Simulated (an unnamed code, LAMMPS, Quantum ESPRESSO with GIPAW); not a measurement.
# Ge4Si13O34: predicting 17O and 29Si parameters site by site

The model is an amorphous germanium-doped silica of 51 atoms, Ge4Si13O34, relaxed by DFT.

```
Ge Si O
1.0
     9.52364    0.12271    0.25943
     0.12271    8.60775    0.35332
     0.25943    0.35332    9.40458
Ge Si O
4 13 34
Cartesian
  2.1403 4.6817 6.0484
  6.1263 0.6471 9.5084
  5.7373 2.4365 5.0712
  7.9224 2.8144 2.8516
  9.1802 6.6691 6.1181
  2.7974 2.9956 3.5868
  8.4496 5.8165 3.2564
  1.7367 2.2813 8.0162
  5.8105 3.4096 0.3543
  3.5000 5.2359 1.4737
  1.1364 1.2292 1.6429
  1.0175 6.9240 0.9521
  4.2671 0.4917 7.1532
  6.8417 4.9119 6.9495
  4.6562 6.6522 5.9062
  9.2232 8.8441 8.3193
  5.6235 7.0184 2.9465
  6.8206 4.1886 8.3896
  8.9149 8.0888 6.8932
  2.1197 1.7110 2.8487
  9.8957 1.6577 7.7391
  4.3128 6.3951 2.2484
  7.0207 1.8432 4.0185
  4.3102 2.6214 4.0650
  6.3771 3.9304 5.7340
  3.7643 5.2926 5.7210
  9.0901 1.6740 2.2219
  5.8993 6.2420 6.8836
  9.4007 6.2174 2.0108
  1.5332 1.9559 0.2388
  5.0472 8.4414 8.8642
  5.4622 2.2668 9.5833
  1.8475 3.4198 4.8514
  3.8223 7.8548 6.6216
  2.3033 5.9651 0.6395
  6.8847 5.9988 2.8547
  6.8920 3.4391 1.5662
  1.2394 6.1748 5.9561
  8.7715 6.7784 4.5391
  5.2413 7.2684 4.5082
  8.6974 4.2244 3.5837
  1.8286 3.8598 7.5739
  7.8511 9.1592 9.1446
  5.4710 1.2906 6.3696
  0.6717 7.7345 8.9210
  2.8157 4.2400 2.5501
  3.0371 1.4988 7.4340
  8.3762 5.4113 6.7669
  1.4508 8.2244 1.8416
  4.5400 4.4148 0.5332
  6.0368 8.3815 2.1380
```

Atoms are numbered through the whole cell, in this order.

```
atom      surroundings          further  mean bond (Å)  bridge angle (°)
 Si5                Q4  next 1 Ge, 3 Si          1.633               139
 Si6                Q4  next 2 Ge, 2 Si          1.629               147
 Si7                Q4  next 1 Ge, 3 Si          1.631               142
 Si8                Q4  next 1 Ge, 3 Si          1.635               147
 Si9                Q4  next 2 Ge, 2 Si          1.624               149
Si10                Q4        next 4 Si          1.622               149
Si11                Q4  next 1 Ge, 3 Si          1.631               146
Si12                Q4        next 4 Si          1.628               147
Si13                Q4  next 2 Ge, 2 Si          1.633               140
Si14                Q4  next 1 Ge, 3 Si          1.624               144
Si15                Q4  next 1 Ge, 3 Si          1.634               137
Si16                Q4  next 1 Ge, 3 Si          1.638               150
Si17                Q4  next 1 Ge, 3 Si          1.625               145
 O18  bridging Si-O-Si                -          1.615               152
 O19  bridging Si-O-Si                -          1.641               141
 O20  bridging Si-O-Si                -          1.629               145
 O21  bridging Si-O-Si                -          1.645               138
 O22  bridging Si-O-Si                -          1.612               154
 O23  bridging Ge-O-Ge                -          1.764               126
 O24  bridging Ge-O-Si                -          1.693               161
 O25  bridging Ge-O-Si                -          1.693               154
 O26  bridging Ge-O-Si                -          1.701               140
 O27  bridging Ge-O-Si                -          1.692               147
 O28  bridging Si-O-Si                -          1.633               132
 O29  bridging Si-O-Si                -          1.619               157
 O30  bridging Si-O-Si                -          1.629               148
 O31  bridging Ge-O-Si                -          1.703               124
 O32  bridging Ge-O-Si                -          1.688               136
 O33  bridging Ge-O-Si                -          1.701               128
 O34  bridging Si-O-Si                -          1.629               129
 O35  bridging Si-O-Si                -          1.633               138
 O36  bridging Si-O-Si                -          1.625               143
 O37  bridging Ge-O-Si                -          1.693               158
 O38  bridging Ge-O-Si                -          1.688               134
 O39  bridging Si-O-Si                -          1.635               140
 O40  bridging Si-O-Si                -          1.632               148
 O41  bridging Ge-O-Si                -          1.706               129
 O42  bridging Ge-O-Si                -          1.701               134
 O43  bridging Ge-O-Si                -          1.695               169
 O44  bridging Ge-O-Si                -          1.698               141
 O45  bridging Si-O-Si                -          1.627               149
 O46  bridging Si-O-Si                -          1.619               155
 O47  bridging Si-O-Si                -          1.620               166
 O48  bridging Si-O-Si                -          1.626               139
 O49  bridging Si-O-Si                -          1.633               144
 O50  bridging Si-O-Si                -          1.627               151
 O51  bridging Ge-O-Si                -          1.699               135
```

Q: Estimate the NMR parameters of these atoms (PBE; GIPAW shieldings, PAW field gradients).

Shifts follow from reference lines fitted to measured solids with this functional and these files. 17O: δ = (263.5 − σ) / 1.182, zero at liquid water, fitted to 7 measured sites in Al2O3, Li2SO4·H2O, MgO, Na2Si2O5 and SiO2, with a scatter of 5.0 ppm (standard error over the points kept); 29Si: δ = (307.6 − σ) / 1.246, zero at TMS, fitted to 11 measured sites in Al2Si2O5(OH)4, Al2SiO5, BaSiO3, Li2Si2O5, LiAlSi2O6, Mg3Si4O10(OH)2, Na2Si2O5, SiO2 and SrLi2SiO4 and others, with a scatter of 1.4 ppm (standard error over the points kept). Those crystals were relaxed in atoms and cell by the unnamed code on the PAW set used for this model (soft_1). The σ that goes into the lines is σ_iso plus the shape term of a spherical sample, 7.2 ppm here. The silicon line rests on four-coordinate oxides alone. Of the shifts, some of 29Si (fitted from -108.5 to -68 ppm) lie beyond the fitted range, where the error can exceed the scatter.

σ_iso holds no macroscopic shape term. C_Q is for 17O.

| atom | σ_iso (ppm) | span (ppm) | δ_iso (ppm) | C_Q (MHz) | η_Q |
| --- | --- | --- | --- | --- | --- |
| Si5 | 425.7 | 29.0 | -100.6 | - | - |
| Si6 | 433.4 | 19.5 | -106.7 | - | - |
| Si7 | 429.5 | 10.3 | -103.6 | - | - |
| Si8 | 433.1 | 29.4 | -106.5 | - | - |
| Si9 | 435.4 | 9.6 | -108.3 | - | - |
| Si10 | 437.6 | 28.4 | -110.2 | - | - |
| Si11 | 433.0 | 19.5 | -106.4 | - | - |
| Si12 | 436.5 | 23.1 | -109.2 | - | - |
| Si13 | 424.8 | 15.9 | -99.9 | - | - |
| Si14 | 432.6 | 19.0 | -106.1 | - | - |
| Si15 | 424.1 | 16.4 | -99.3 | - | - |
| Si16 | 438.2 | 29.1 | -110.6 | - | - |
| Si17 | 432.7 | 19.6 | -106.2 | - | - |
| O18 | 210.8 | - | 38.5 | -6.27 | 0.10 |
| O19 | 220.2 | - | 30.6 | -6.69 | 0.14 |
| O20 | 219.1 | - | 31.4 | -6.44 | 0.15 |
| O21 | 205.2 | - | 43.2 | -6.54 | 0.24 |
| O22 | 206.5 | - | 42.2 | -6.19 | 0.13 |
| O23 | 171.5 | - | 71.7 | -8.08 | 0.74 |
| O24 | 202.5 | - | 45.5 | -8.49 | 0.05 |
| O25 | 195.4 | - | 51.5 | -8.17 | 0.19 |
| O26 | 194.4 | - | 52.4 | -7.64 | 0.24 |
| O27 | 205.3 | - | 43.2 | -8.07 | 0.25 |
| O28 | 193.2 | - | 53.4 | -5.54 | 0.33 |
| O29 | 211.5 | - | 37.9 | -6.49 | 0.07 |
| O30 | 203.8 | - | 44.4 | -6.38 | 0.19 |
| O31 | 185.1 | - | 60.2 | -7.07 | 0.55 |
| O32 | 184.5 | - | 60.7 | -7.05 | 0.42 |
| O33 | 179.8 | - | 64.8 | -7.06 | 0.44 |
| O34 | 203.9 | - | 44.3 | -5.53 | 0.44 |
| O35 | 209.6 | - | 39.5 | -6.30 | 0.34 |
| O36 | 196.4 | - | 50.7 | -6.06 | 0.20 |
| O37 | 199.2 | - | 48.3 | -8.37 | 0.01 |
| O38 | 190.6 | - | 55.6 | -7.45 | 0.32 |
| O39 | 203.9 | - | 44.3 | -6.21 | 0.26 |
| O40 | 209.3 | - | 39.7 | -6.53 | 0.24 |
| O41 | 185.0 | - | 60.3 | -7.53 | 0.39 |
| O42 | 195.0 | - | 51.8 | -7.63 | 0.26 |
| O43 | 209.4 | - | 39.7 | -8.81 | 0.04 |
| O44 | 193.3 | - | 53.3 | -7.83 | 0.25 |
| O45 | 203.4 | - | 44.7 | -6.30 | 0.13 |
| O46 | 203.0 | - | 45.1 | -6.28 | 0.11 |
| O47 | 206.3 | - | 42.3 | -6.71 | 0.13 |
| O48 | 199.6 | - | 48.0 | -5.74 | 0.25 |
| O49 | 208.5 | - | 40.4 | -6.30 | 0.21 |
| O50 | 211.8 | - | 37.7 | -6.55 | 0.20 |
| O51 | 196.1 | - | 50.9 | -7.89 | 0.39 |

Over the 13 sites of class Q4, δ_iso falls with the mean bridging angle, by 0.89 ppm for each degree (correlation -0.97). A cell this small, quenched at 20 K/ps, samples local units but gives no reliable shares of them. In tests on four oxide crystals this set-up gave field gradients 4 to 9 % above those of a second PAW code at oxygen, and 6 % below at Al in corundum. The response used a single k-point, (¼, ¼, ¼). In tests on three oxide cells of about 25 atoms that left errors of 1 to 3.5 ppm on Si and Al, under 1 ppm on B, Li and H and 5 to 12 ppm on O (r.m.s., against a shifted 2×2×2 mesh); other nuclei were not tested. Spans missed by up to 10 ppm on Si and Al and by tens of ppm on O, so none are given for anions.

Wall times in the study that this comes from, which may hold more runs than are used here (PBE, Si13Ge4O34, 51 atoms), on shared hosts:

| program | run | k-mesh | cutoff | hardware | wall time |
| --- | --- | --- | --- | --- | --- |
| unnamed code | SCF and fields at the nuclei | 2×2×2 | 420 eV | 4 threads of Arm Neoverse V2 | 41 s |

Each time is that of one step. Some steps read the files of earlier runs, which need not all be listed here.

[Logs are printed without paths, hosts, clocks, repeated set-up lines and the standing remarks that a program may print on its own settings, such as how far it seeks lower states.]

[Hosts, paths, dates, database ids (printed as entryN), source tags and the programs' standing remarks are cut or masked in the printed files.]

[Where a shifted k mesh is named, it is that of the shielding runs; field gradients and relaxations by the unnamed code can have run on the unshifted mesh.]

[This study's Quantum ESPRESSO runs used a patched development version (8.0dev).]
